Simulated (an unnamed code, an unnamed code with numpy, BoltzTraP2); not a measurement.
## AlBP2 (invented, CuAu-ordered zincblende type): Seebeck coefficient, 300 K against p-type doping, fitted and tested on a withheld row

System: AlBP2 (invented, CuAu-ordered zincblende type), 1 B, 1 Al and 2 P in the cell, space group P-4m2. Cell as run: a = 3.469, b = 3.469, c = 5.217 Å, angles 90.0, 90.0, 90.0°, 4 atoms. From the study “Band extrema and thermoelectric coefficients of AlBP2 (invented, CuAu-ordered zincblende type)”.

Method: DFT PBEsol, scalar-relativistic, plane waves, PAW (unnamed code). Settings shared by all rows: cutoff 420 eV. Semilocal functionals usually give gaps that are too small, and light masses that are too light along with them. The structure was built on a prototype and is not known to exist; its stability against other structures was not tested.

Boltzmann transport in rigid bands with a constant relaxation time, without phonon drag. Mean of the diagonal.

Results; the value marked ? is withheld:

```
p-type doping (cm⁻³)  Seebeck coefficient, 300 K (μV/K)
            1.000e17                              711.2
            1.000e18                              513.8
            3.000e18                                  ?
            1.000e19                              317.0
            3.000e19                              226.1
            1.000e20                              135.4
            3.000e20                               72.0
            1.000e21                               35.6
```

Q: Choose a law, fit it, and give the withheld Seebeck coefficient, 300 K (p-type doping = 3.000e18 cm⁻³).

**Law.** For a non-degenerate semiconductor the Seebeck coefficient moves by (k/e) ln 10 = 198 μV/K for each decade of carriers, a straight line in log10 n. Only rows with |S| over 200 μV/K (a picked bound, near the onset of degeneracy) and past any maximum of |S| are used. In symbols, S = c0 + c1 log10 n, with Seebeck coefficient, 300 K in μV/K.

**Fit.** Least squares on 4 rows: the means are 18.3693 for log10 n and 442.025 for the value; the sums about the means are Sxx = 3.63615 and Sxy = -713.121. So c1 = Sxy/Sxx = -196.12 and c0 = 442.025 − c1 × 18.3693 = 4044.6.

```
p-type doping (cm⁻³)  log10 n  computed     fit  computed − fit
            1.000e17       17     711.2  710.56            0.64
            1.000e18       18     513.8  514.44           -0.64
            1.000e19       19     317.0  318.32           -1.32
            3.000e19   19.477     226.1  224.77            1.33
```

The slope is -196 μV/K a decade, 99 % of the non-degenerate 198.

**Prediction.** At p-type doping = 3.000e18 cm⁻³, log10 n = 18.477, so the law predicts 420.89 μV/K. The computed value is 419.5 μV/K, 1.39 below the prediction (0.3 % of it). The row lies between fitted rows, so this is an interpolation. The miss is 1.3 times the rms residual of the fit, 1.04.

Wall times in the study that this comes from, which may hold more runs than are used here (unnamed code, PBEsol, AlBP2, 4 atoms, cutoff 420 eV), all on 2 threads of AMD EPYC 7R43 (Zen 3), shared host:

| run | k-mesh | dense mesh | runs | wall time |
| --- | --- | --- | --- | --- |
| SCF | 6×6×4 | – | 1 | 1.2 s |
| cell relaxation | 6×6×4 | – | 1 | 7.3 s |
| cell relaxation | 10×10×8 | – | 2 | 14 to 16 s each |
| SCF | 10×10×8 | – | 1 | 3.7 s |
| SCF, dense-mesh levels and bands, from a saved state | 10×10×8 | 16×16×12 | 1 | 15 s |
| SCF and states at listed k-points, from a saved state | 10×10×8 | – | 3 | 5.5 to 13 s each |

[Launcher and loader lines and one remark on files are left out of these logs.]

[Logs are printed without paths, hosts, clocks, repeated set-up lines and the standing remarks that a program may print on its own settings, such as how far it seeks lower states.]

[Hosts, paths, dates, database ids (printed as entryN), source tags and the programs' standing remarks are cut or masked in the printed files.]
